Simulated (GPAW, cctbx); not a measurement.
# Reading charge transfer from structure factors

Ba2IrS4, I4/mmm (no. 139), a = 4.8063 Å, b = 4.8063 Å, c = 15.4983 Å, α = 90.00°, β = 90.00°, γ = 90.00°.

```
atom  mult.    x    y       z
 Ir1      2    0    0       0
 Ba1      4  1/2  1/2  0.1397
  S1      4  1/2    0       0
  S2      4  1/2  1/2  0.3416
```

The cell comes from substitution in a known structure type and wasn't matched to any measured phase.

Absolute values of the static structure factors of the conventional cell from DFT (PBE, GPAW) against free spherical atoms, in electrons:

```csv
hkl,d (Å),free atoms,crystal
002,7.749,146.75,146.86
101,4.591,45.51,45.70
004,3.875,24.56,24.90
103,3.519,257.78,257.05
110,3.399,330.81,331.23
112,3.112,32.70,31.77
105,2.605,200.51,200.76
006,2.583,314.48,315.35
114,2.555,111.44,111.83
200,2.403,392.67,392.58
```

**Question.** Which way does charge move, and which reflections show it best?

Project each element's phase sum on the total phase. At low angle |F| should rise if density moves to atoms that scatter in phase and fall if it moves to atoms that scatter against it.

| hkl | Ir in phase | Ba in phase | S in phase | change (e) | (%) |
| --- | --- | --- | --- | --- | --- |
| 002 | +2.0 | -0.7 | +2.4 | +0.11 | +0.1 |
| 101 | +2.0 | -2.6 | +2.2 | +0.19 | +0.4 |
| 004 | -2.0 | +3.7 | -1.3 | +0.34 | +1.4 |
| 103 | +2.0 | +3.5 | -4.0 | -0.73 | -0.3 |
| 110 | +2.0 | +4.0 | 0.0 | +0.42 | +0.1 |
| 112 | +2.0 | -0.7 | -5.6 | -0.92 | -2.8 |
| 105 | +2.0 | +1.3 | +1.0 | +0.26 | +0.1 |
| 006 | +2.0 | +2.1 | +7.8 | +0.87 | +0.3 |

Low-angle reflections that set elements apart and change by more than 0.05 e: 002, 101, 004, 103, 110, 112 and 105. The real-space density gives Voronoi charges Ir +0.19, Ba +0.19, S -0.14 e. The signs that these charges predict hold for 002, 101, 103 and 112 and fail for 004, 110 and 105, so the simple rule can't give the direction here. The reflections see the density near the nuclei and the atoms' change of size and shape; Voronoi cells count what crosses the midplanes.

Measured cost of the runs behind these results (Ba2IrS4), on shared hosts:

| program | run | level | atoms | k-mesh | cutoff | hardware | wall time |
| --- | --- | --- | --- | --- | --- | --- | --- |
| GPAW | relaxation | PBE | 7 | 3×3×3 | 570 eV | 4 MPI ranks of Arm Neoverse V2 | 3.4 min |
| GPAW | SCF and density | PBE | 7 | 4×4×4 | 450 eV | 4 MPI ranks of Arm Neoverse V2 | 32 s |
| cctbx | structure factors | – | – | – | – | 1 thread of Arm Neoverse V2 | 0.24 s |

Each time is that of one step. Some steps read the files of earlier runs, which need not all be listed here.

[Outputs are excerpts: Python notices, other lines and further rows are left out; steps that failed or that the build refused (PBEsol, TPSS) are not shown.]

[Logs are printed without paths, hosts, clocks, repeated set-up lines and the standing remarks that a program may print on its own settings, such as how far it seeks lower states.]
